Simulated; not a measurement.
**Decaying states in the gap of YTlSO**

Aim: relax a made-up compound, YTlSO, and see how good a tunnel barrier it would be. It is built by putting O for part of the S in the YTlS2 structure of space group R-3m, with the volume rescaled by atomic radii. The parent structure comes from the Materials Project.

Method: PBE DFT, plane waves, PAW files, in the first sound run; inputs show where later runs differ.

The structure was built from a prototype and need not be the compound's stable phase.

**1. The structure**

It takes space group R3m (No. 160, trigonal). Conventional cell: a = 3.883 Å, b = 3.883 Å, c = 21.701 Å, α = 90.00°, β = 90.00°, γ = 120.00°. Nearest to Y lie 3 O at 2.66 Å and 3 S at 2.66 Å. Nearest to Tl lie 3 O at 3.13 Å and 3 S at 3.13 Å. Nearest to O lie 3 Y at 2.66 Å. Nearest to S lie 3 Y at 2.66 Å and 3 Tl at 3.13 Å. It derives from YTlS2. O for part of the S in the YTlS2 structure of space group R-3m. Farther neighbours and most contacts between anions are not listed.

**2. Cell and atoms at rest**

The substituted atoms don't fit the parent's cell, so cell and atoms relax together. A small smearing keeps the run stable in case the gap closes on the way.

The input, input.yaml:

```yaml
crystal:
  lattice:
    - [1.941594583, 1.1209801552, 7.233690235]
    - [-1.941594583, 1.1209801552, 7.233690235]
    - [0.0, -2.2419603103, 7.233690235]
  atoms:
    - { symbol: "Y", position: [0.0, 0.0, 0.0] }
    - { symbol: Tl, position: [0.5, 0.5, 0.5] }
    - { symbol: O, position: [0.73286528, 0.73286528, 0.73286528] }
    - { symbol: S, position: [0.26713472, 0.26713472, 0.26713472] }
kpoints:
  mp_grid: { grid: [6, 6, 6] }
scf:
  occupations: { method: gaussian, width: 0.03 }
hamiltonian:
  xc: pbe
output:
  forces: true
  stress: true
relax:
  f_tol: 0.02
  max_steps: 60
  cell: {}
```

Run with:

```
$ dft run input.yaml --threads 2 --pin off --max-ram 4096MiB --backend cpu --events-out ev --progress --plain --runs-dir out
```

Numbers of over 12 decimals in the logs are rounded to 6 here.

What it wrote:

```text
basis.fft_grid_basis auto: the FFT boxes are laid along the combinations [[1, 0, -1], [0, 1, -1], [0, 0, 1]] of the cell's own vectors, 3.883, 3.883 and 7.573 Å long. The dense box has 27×27×54 points. Along the cell's own vectors, as sized, it would have 54×54×54, 4.00 times as many. Of the 6 symmetry operations that the crystal satisfies within crystal.symmetry.tolerance (time reversal apart; of a slab, those that  [...]
Engine: dft, aarch64-unknown-linux-gnu
Pseudopotentials: kind: paw
Pseudopotential: Y, paw, valence charge 11, recommended cutoff 420 eV (normal), Y.paw
Pseudopotential: Tl, paw, valence charge 13, recommended cutoff 420 eV (normal), Tl.paw
Pseudopotential: O, paw, valence charge 6, recommended cutoff 420 eV (normal), O.paw
Pseudopotential: S, paw, valence charge 6, recommended cutoff 420 eV (normal), S.paw
Functional definition: PBE
  parameter kappa = 0.804
  parameter beta = 0.066725
  exchange = pbe_x(kappa = kappa, mu = beta*pi^2/3)
  correlation = pbe_c(beta = beta)
Crystal: 4 atoms, lattice volume = 94.464 Å³
Basis set: ecut = 420 eV, 1837 PW (Γ), FFT grids on a1−a3, a2−a3, a3, exchange–correlation on 54×54×108 points (8 copies of the dense FFT grid, shifted against one another)
Bands: 22, of which v1, the nominal top of the filled ones, is band 18 counted from 1 (17 counted from 0)
Symmetry: 6 space group operations
Space group: R3m (ITA 160), of the structure as read, at distance tolerance 4.6e-5 Å
k-points: 32 of 216 (time reversal used)
Non-local potential: Y, projectors of the file, l = 0: 3, l = 1: 2, l = 2: 2, l = 3: 1
Non-local potential: Tl, projectors of the file, l = 0: 2, l = 1: 2, l = 2: 2, l = 3: 1
Non-local potential: O, projectors of the file, l = 0: 2, l = 1: 2, l = 2: 1
Non-local potential: S, projectors of the file, l = 0: 2, l = 1: 2, l = 2: 2
PAW form: soft (Blöchl's): semilocal exchange-correlation on the pseudo side does not see the compensation charge
PAW one-centre angular grid: Y, 590 points (default); XC on 64 Gauss nodes
PAW one-centre angular grid: Tl, 590 points (default); XC on 64 Gauss nodes
PAW one-centre angular grid: O, 110 points (default); XC on 64 Gauss nodes
PAW one-centre angular grid: S, 110 points (default); XC on 64 Gauss nodes
Initial density: superposition of atomic densities (neutral atoms: chi_scale 0, normalization atom), corrected by the library's trained network
Initial wavefunctions: pseudopotential atomic-orbital guess
Functional: x = pbe(κ = 0.804, μ = 0.219515), c = pbe(β = 0.066725)
SCF iter   1: F=—  HF=-16766.336752 eV  |F-HF|=—  |Δ(HF+E_count)|=         —  Δρ=2.34e-3  dr2=1.04e-2  ethr=1.77e-3  ⟨swp⟩=6.1  Hψ=3201  notcnv=0
preconditioner: auto → Resta (q_TF=auto, 2.323 Å⁻¹)  ε∞=5.0  [insulator: Δε(μ)=1.671 eV  Ē_g=10.137 eV  σ=0.030 eV  W_gap=1.00  n_scr=22 (ndim 8)  ℏωp=20.2 eV  f_vac=0.004  D(μ)=0.00/eV (n_scr^D=0)  ε∞_Penn≈5.0]
SCF iter   2: F=—  HF=-16766.335455 eV  |F-HF|=—  |Δ(HF+E_count)|=   1.30e-3  Δρ=7.30e-4  dr2=1.68e-3  ethr=2.88e-5  ⟨swp⟩=1.9  Hψ=1174  notcnv=0
SCF iter   3: F=—  HF=-16766.335358 eV  |F-HF|=—  |Δ(HF+E_count)|=   9.66e-5  Δρ=2.72e-4  dr2=1.87e-4  ethr=4.66e-6  ⟨swp⟩=2.1  Hψ=830  notcnv=0
SCF iter   4: F=—  HF=-16766.335349 eV  |F-HF|=—  |Δ(HF+E_count)|=   8.93e-6  Δρ=7.57e-5  dr2=1.11e-5  ethr=5.20e-7  ⟨swp⟩=2.2  Hψ=888  notcnv=0
SCF iter   5: F=—  HF=-16766.335352 eV  |F-HF|=—  |Δ(HF+E_count)|=   2.54e-6  Δρ=2.58e-5  dr2=9.39e-7  ethr=3.10e-8  ⟨swp⟩=2.0  Hψ=967  notcnv=0
SCF iter   6: F=-16766.335353 eV  HF=-16766.335353 eV  |F-HF|=3.74e-8  |Δ(HF+E_count)|=   7.56e-7  Δρ=5.79e-6  dr2=4.87e-8  ethr=2.78e-10  ⟨swp⟩=4.7  Hψ=2559  notcnv=0
SCF 1 converged in 6 iterations: F = -16766.335353 eV  dr2 = 4.87e-8
  greatest PAW one-centre occupation: 0.993 electrons in one spin orbital (limit 2), on the Y atom at site 0 (counted from 0), in its partial waves of l = 0
relax step   1: F+E_penalty+E_count = -16766.33535272 eV  Δ(F+E_penalty+E_count) = +0.000e0 eV  max|allowed force component| = 3.541e0 eV/Å  Δτ_max = 0.0000 Å  P = -4.199 GPa  Ω = 94.464 Å³  (6 SCF iters, dr2 threshold 1.00e-7 eV, accepted)
Crystal: 4 atoms, lattice volume = 92.058 Å³
Basis set: ecut = 420 eV, 1805 PW (Γ), FFT grids on a1−a3, a2−a3, a3, exchange–correlation on 54×54×108 points (8 copies of the dense FFT grid, shifted against one another)
Initial density: handed on by an earlier stage of this run
Initial wavefunctions: those handed on with the density
iter 1 solved again at ethr=3.50e-4 eV; its pass at ethr=3.10e-3 eV (dr2=1.26e-1 eV) is discarded
SCF iter   1: F=—  HF=-16767.167444 eV  |F-HF|=—  |Δ(HF+E_count)|=         —  Δρ=1.37e-2  dr2=1.39e-1  ethr=3.50e-4  ⟨swp⟩=1.0  Hψ=4462  notcnv=0
preconditioner: auto → Resta (q_TF=auto, 2.333 Å⁻¹)  ε∞=4.0  [insulator: Δε(μ)=1.569 eV  Ē_g=13.015 eV  σ=0.030 eV  W_gap=1.00  n_scr=22 (ndim 8)  ℏωp=22.6 eV  f_vac=0.001  D(μ)=0.00/eV (n_scr^D=0)  ε∞_Penn≈4.0]
SCF iter   2: F=—  HF=-16767.143635 eV  |F-HF|=—  |Δ(HF+E_count)|=   2.38e-2  Δρ=5.93e-3  dr2=1.99e-2  ethr=3.50e-4  ⟨swp⟩=2.4  Hψ=1126  notcnv=0
SCF iter   3: F=—  HF=-16767.143885 eV  |F-HF|=—  |Δ(HF+E_count)|=   2.51e-4  Δρ=1.38e-3  dr2=1.58e-3  ethr=5.54e-5  ⟨swp⟩=2.4  Hψ=1354  notcnv=0
SCF iter   4: F=—  HF=-16767.144682 eV  |F-HF|=—  |Δ(HF+E_count)|=   7.97e-4  Δρ=3.83e-4  dr2=1.33e-4  ethr=4.38e-6  ⟨swp⟩=2.0  Hψ=938  notcnv=0
SCF iter   5: F=—  HF=-16767.144745 eV  |F-HF|=—  |Δ(HF+E_count)|=   6.36e-5  Δρ=1.02e-4  dr2=1.28e-5  ethr=3.69e-7  ⟨swp⟩=2.2  Hψ=1026  notcnv=0
SCF iter   6: F=—  HF=-16767.144756 eV  |F-HF|=—  |Δ(HF+E_count)|=   1.09e-5  Δρ=1.84e-5  dr2=4.05e-7  ethr=3.56e-8  ⟨swp⟩=2.0  Hψ=1225  notcnv=0
SCF iter   7: F=-16767.144757 eV  HF=-16767.144757 eV  |F-HF|=2.60e-8  |Δ(HF+E_count)|=   4.42e-7  Δρ=5.15e-6  dr2=3.50e-8  ethr=1.11e-9  ⟨swp⟩=4.0  Hψ=2388  notcnv=0
SCF 2 converged in 7 iterations: F = -16767.144757 eV  dr2 = 3.50e-8
relax step   2: F+E_penalty+E_count = -16767.14475676 eV  Δ(F+E_penalty+E_count) = -8.094e-1 eV  max|allowed force component| = 1.402e0 eV/Å  Δτ_max = 0.1950 Å  P = -4.769 GPa  Ω = 92.058 Å³  energy of the carried Pulay correction = +2.198e-3 eV  (7 SCF iters, dr2 threshold 4.00e-7 eV, accepted)
Crystal: 4 atoms, lattice volume = 86.735 Å³
Basis set: ecut = 420 eV, 1709 PW (Γ), FFT grids on a1−a3, a2−a3, a3, exchange–correlation on 54×54×108 points (8 copies of the dense FFT grid, shifted against one another)
iter 1 solved again at ethr=5.83e-4 eV; its pass at ethr=3.10e-3 eV (dr2=2.10e-1 eV) is discarded
[...]
SCF 3 converged in 7 iterations: F = -16767.468628 eV  dr2 = 5.82e-8
relax step   3: F+E_penalty+E_count = -16767.46862804 eV  Δ(F+E_penalty+E_count) = -3.239e-1 eV  max|allowed force component| = 8.905e-1 eV/Å  Δτ_max = 0.1953 Å  P = -0.703 GPa  Ω = 86.735 Å³  energy of the carried Pulay correction = +7.267e-3 eV  (7 SCF iters, dr2 threshold 4.00e-7 eV, accepted)
[... from here on, the SCF cycles and remarks between the steps are left out ...]
relax step   4: F+E_penalty+E_count = -16767.56920794 eV  Δ(F+E_penalty+E_count) = -1.006e-1 eV  max|allowed force component| = 2.436e-1 eV/Å  Δτ_max = 0.1275 Å  P = +1.254 GPa  Ω = 84.678 Å³  energy of the carried Pulay correction = +9.308e-3 eV  (7 SCF iters, dr2 threshold 4.00e-7 eV, accepted)
relax step   5: F+E_penalty+E_count = -16767.60874183 eV  Δ(F+E_penalty+E_count) = -3.953e-2 eV  max|allowed force component| = 1.859e-1 eV/Å  Δτ_max = 0.1393 Å  P = +0.812 GPa  Ω = 87.801 Å³  energy of the carried Pulay correction = +6.229e-3 eV  (7 SCF iters, dr2 threshold 4.00e-7 eV, accepted)
relax step   6: F+E_penalty+E_count = -16767.63106143 eV  Δ(F+E_penalty+E_count) = -2.232e-2 eV  max|allowed force component| = 1.324e-1 eV/Å  Δτ_max = 0.0303 Å  P = -0.157 GPa  Ω = 89.974 Å³  energy of the carried Pulay correction = +4.148e-3 eV  (6 SCF iters, dr2 threshold 4.00e-7 eV, accepted)
relax step   7: F+E_penalty+E_count = -16767.64110848 eV  Δ(F+E_penalty+E_count) = -1.005e-2 eV  max|allowed force component| = 1.314e-1 eV/Å  Δτ_max = 0.0569 Å  P = -0.067 GPa  Ω = 91.576 Å³  energy of the carried Pulay correction = +2.645e-3 eV  (7 SCF iters, dr2 threshold 4.00e-7 eV, accepted)
relax step   8: F+E_penalty+E_count = -16767.64180632 eV  Δ(F+E_penalty+E_count) = -6.978e-4 eV  max|allowed force component| = 1.304e-1 eV/Å  Δτ_max = 0.0286 Å  P = -0.027 GPa  Ω = 92.749 Å³  energy of the carried Pulay correction = +1.561e-3 eV  (6 SCF iters, dr2 threshold 4.00e-7 eV, accepted)
relax step   9: F+E_penalty+E_count = -16767.64303717 eV  Δ(F+E_penalty+E_count) = -1.231e-3 eV  max|allowed force component| = 8.786e-3 eV/Å  Δτ_max = 0.0137 Å  P = +0.037 GPa  Ω = 92.840 Å³  energy of the carried Pulay correction = +1.477e-3 eV  (6 SCF iters, dr2 threshold 4.00e-7 eV, accepted)
relax step  10: F+E_penalty+E_count = -16767.64298023 eV  Δ(F+E_penalty+E_count) = +5.694e-5 eV  max|allowed force component| = 3.878e-3 eV/Å  Δτ_max = 0.0014 Å  P = +0.009 GPa  Ω = 92.917 Å³  energy of the carried Pulay correction = +1.407e-3 eV  (5 SCF iters, dr2 threshold 7.20e-9 eV, accepted)
relax step  11: F+E_penalty+E_count = -16767.64695383 eV  Δ(F+E_penalty+E_count) = -3.974e-3 eV  max|allowed force component| = 3.515e-3 eV/Å  Δτ_max = 0.0000 Å  P = +0.055 GPa  Ω = 92.917 Å³  stress off target by 2.33e-1 GPa  SCF on the basis re-selected at this cell (its energy is not comparable with the rows above)  (7 SCF iters)
relax step  12: F+E_penalty+E_count = -16767.64715419 eV  Δ(F+E_penalty+E_count) = -2.004e-4 eV  max|allowed force component| = 4.249e-3 eV/Å  Δτ_max = 0.0265 Å  P = +0.012 GPa  Ω = 93.914 Å³  energy of the carried Pulay correction = -8.980e-4 eV  (7 SCF iters, dr2 threshold 1.36e-7 eV, accepted)
relax step  13: F+E_penalty+E_count = -16767.64690018 eV  Δ(F+E_penalty+E_count) = +2.540e-4 eV  max|allowed force component| = 8.984e-3 eV/Å  Δτ_max = 0.0127 Å  P = +0.019 GPa  Ω = 94.373 Å³  energy of the carried Pulay correction = -1.308e-3 eV  (7 SCF iters, dr2 threshold 1.59e-8 eV, accepted)
relax step  14: F+E_penalty+E_count = -16767.64844833 eV  Δ(F+E_penalty+E_count) = -1.548e-3 eV  max|allowed force component| = 8.984e-3 eV/Å  Δτ_max = 0.0000 Å  P = +0.044 GPa  Ω = 94.373 Å³  stress off target by 6.71e-2 GPa  SCF on the basis re-selected at this cell (its energy is not comparable with the rows above)  (6 SCF iters)
relax step  15: F+E_penalty+E_count = -16767.64804916 eV  Δ(F+E_penalty+E_count) = +3.992e-4 eV  max|allowed force component| = 6.625e-3 eV/Å  Δτ_max = 0.0142 Å  P = -0.018 GPa  Ω = 94.969 Å³  energy of the carried Pulay correction = -5.374e-4 eV  (7 SCF iters, dr2 threshold 1.12e-8 eV, accepted)
iter 1 solved again at ethr=5.91e-8 eV; its pass at ethr=3.10e-3 eV (dr2=2.13e-5 eV) is discarded
SCF iter   1: F=—  HF=-16767.648573 eV  |F-HF|=—  |Δ(HF+E_count)|=         —  Δρ=4.40e-5  dr2=1.61e-7  ethr=5.91e-8  ⟨swp⟩=3.2  Hψ=5472  notcnv=0
preconditioner: auto → Resta (q_TF=auto, 2.321 Å⁻¹)  ε∞=3.8  [insulator: Δε(μ)=1.687 eV  Ē_g=13.331 eV  σ=0.030 eV  W_gap=1.00  n_scr=22 (ndim 8)  ℏωp=22.2 eV  f_vac=0.073  D(μ)=0.00/eV (n_scr^D=0)  ε∞_Penn≈3.8]
SCF iter   2: F=—  HF=-16767.648598 eV  |F-HF|=—  |Δ(HF+E_count)|=   2.49e-5  Δρ=2.21e-5  dr2=6.41e-8  ethr=4.47e-10  ⟨swp⟩=2.1  Hψ=1273  notcnv=0
SCF iter   3: F=—  HF=-16767.648604 eV  |F-HF|=—  |Δ(HF+E_count)|=   6.35e-6  Δρ=1.03e-5  dr2=1.03e-8  ethr=1.78e-10  ⟨swp⟩=2.0  Hψ=1129  notcnv=0
SCF iter   4: F=—  HF=-16767.648606 eV  |F-HF|=—  |Δ(HF+E_count)|=   1.62e-6  Δρ=4.80e-7  dr2=1.72e-10  ethr=2.85e-11  ⟨swp⟩=2.0  Hψ=1130  notcnv=0
SCF iter   5: F=-16767.648606 eV  HF=-16767.648606 eV  |F-HF|=7.28e-11  |Δ(HF+E_count)|=  3.46e-10  Δρ=1.27e-7  dr2=2.99e-11  ethr=1.00e-12  ⟨swp⟩=4.3  Hψ=2539  notcnv=0
SCF 16 converged in 5 iterations: F = -16767.648606 eV  dr2 = 2.99e-11
relax step  16: F+E_penalty+E_count = -16767.64860604 eV  Δ(F+E_penalty+E_count) = -5.569e-4 eV  max|allowed force component| = 6.556e-3 eV/Å  Δτ_max = 0.0000 Å  P = -0.014 GPa  Ω = 94.969 Å³  stress off target by 3.01e-2 GPa  SCF on the basis re-selected at this cell (its energy is not comparable with the rows above)  (5 SCF iters)
basis re-selected at this cell: Δ(F+E_penalty+E_count) = -5.569e-4 eV, ΔP = +0.004 GPa vs the last step (what re-selecting the basis moved, of the pressure what is left beyond the Pulay correction that the steps carried, after the strain that the cell walked since its last selection, with what the two solves' SCF thresholds leave and, on support functions, any second-order correction that the steps lacked; it is no m [...]
SCF converged after 5 iterations
Free energy (F): -16767.648606 eV
Harris-Foulkes:  -16767.648606 eV  (|F-HF|=7.28e-11)
Internal energy: -16767.648606 eV  (E = F + TS)
E sigma→0 (E₀):  -16767.648606 eV
Fermi energy:    7.515900 eV
--- Per-component energies (eV) ---
  E_band       = -159.180631
  E_kinetic    = 920.643920
  E_local      = -2371.103610  (includes V_loc(G=0)·N_el)
  E_nonlocal   = 443.284513
  E_hartree    = 869.023741
  E_xc         = -577.128557
  E_vxc        = -525.354067  (∫ρ·V_xc dr)
  E_paw        = -13746.629665  (= ΣΔE_a)
  E_vpaw       = -364.701389  (= ΣTr[D̂ρ^β])
  E_aug_tail   = 0.002449  (compensation charges beyond the density's cutoff)
  E_ewald      = -2305.741398
  E_smearing   = -0.000000  (= −TS)
  E_closure    = 0.000000  (closes the sum)
  Σ components = -16767.648606   (vs F -16767.648606, Δ=0.00e0)
--- Forces (eV/Å), atoms counted from 1 ---
  atom   1  Y      0.00000000     0.00000000     0.00655693
  atom   2  Tl     0.00000000    -0.00000000    -0.00066322
  atom   3  O     -0.00000000    -0.00000000    -0.00493529
  atom   4  S      0.00000000    -0.00000000    -0.00095434
  max |Σ_I F_I| component: 4.09e-6 eV/Å
--- Stress (GPa, compression-positive) ---
       -0.030106       0.000000       0.000000
        0.000000      -0.030106       0.000000
        0.000000       0.000000       0.019381
  P = ⅓ Tr σ = -0.0136 GPa (-0.136 kbar)
--- Relaxed structure (13 steps of the walk, 13 accepted, 3 SCFs on fresh bases) ---
  F+E_penalty+E_count = -16767.64860604 eV   max|allowed force component| = 6.556e-3 eV/Å   (the final SCF, on the basis selected at the relaxed cell)
  cell:  # Å, volume = 94.9688 Å³
    - [1.859057, 1.073327, 7.932398]
    - [-1.859057, 1.073327, 7.932398]
    - [0, -2.146655, 7.932398]
  atoms:
    - { symbol: Y, position: [0.010659, 0.010659, 0.010659] }
    - { symbol: Tl, position: [0.518571, 0.518571, 0.518571] }
    - { symbol: O, position: [0.705129, 0.705129, 0.705129] }
    - { symbol: S, position: [0.265640, 0.265640, 0.265640] }
```

The job ended after 40 s (2 threads of Arm Neoverse V2, shared host; peak memory 0.39 GiB; 77 s of CPU time).

The steps of the relaxation:

```
step  energy less that of the first step (eV)  largest force component (eV/Å)  pressure (GPa)  volume (Å³)
   1                                   0.0000                          3.5410           -4.20        94.46
   2                                  -0.8094                          1.4021           -4.77        92.06
   3                                  -1.1333                          0.8905           -0.70        86.74
   4                                  -1.2339                          0.2436            1.25        84.68
   5                                  -1.2734                          0.1859            0.81        87.80
   6                                  -1.2957                          0.1324           -0.16        89.97
   7                                  -1.3058                          0.1314           -0.07        91.58
   8                                  -1.3065                          0.1304           -0.03        92.75
   9                                  -1.3077                          0.0088            0.04        92.84
  10                                  -1.3076                          0.0039            0.01        92.92
 11*                                  -1.3116                          0.0035            0.05        92.92
  12                                  -1.3118                          0.0042            0.01        93.91
  13                                  -1.3115                          0.0090            0.02        94.37
 14*                                  -1.3131                          0.0090            0.04        94.37
  15                                  -1.3127                          0.0066           -0.02        94.97
 16*                                  -1.3133                          0.0066           -0.01        94.97
```

Relaxation steps marked * repeat the geometry before them on a plane-wave basis chosen anew for their cell, so energy and pressure can jump there.

Forces are held to the 6 operations that the run works with; a distortion that breaks them can't arise in this run.

```
conventional cell, symmetrised  before   after  change
                         a (Å)   3.883   3.718  -4.3 %
                         b (Å)   3.883   3.718  -4.3 %
                         c (Å)  21.701  23.797  +9.7 %
              volume (Å³/atom)   23.62   23.74  +0.5 %
```

The atoms that moved most (Å, as changes of fractional coordinates times the final cell):

```
atom     dx     dy      dz  length
  O3  0.000  0.000  -0.660   0.660
 Tl2  0.000  0.000   0.442   0.442
  Y1  0.000  0.000   0.254   0.254
  S4  0.000  0.000  -0.036   0.036
```

Final coordinates:

```xyz
4
Lattice="1.8591 1.0733 7.9324 -1.8591 1.0733 7.9324 0.0000 -2.1467 7.9324" Properties=species:S:1:pos:R:3 pbc="T T T"
Y     0.0000    0.0000    0.2537
Tl    0.0000    0.0000   12.3405
O     0.0000    0.0000   16.7801
S     0.0000    0.0000    6.3215
```

This step gave:

| Property | Result |
| --- | --- |
| free energy | -16767.6486 eV |
| Fermi energy | 7.516 eV |
| pressure | -0.01361 GPa |

The largest force component on a free atom ends at 0.0066 eV/Å.

[end of part 1 of 4]

[Logs are printed without paths, hosts, clocks, repeated set-up lines and the standing remarks that a program may print on its own settings, such as how far it seeks lower states.]

[Hosts, paths, dates, database ids (printed as entryN), source tags and the programs' standing remarks are cut or masked in the printed files.]
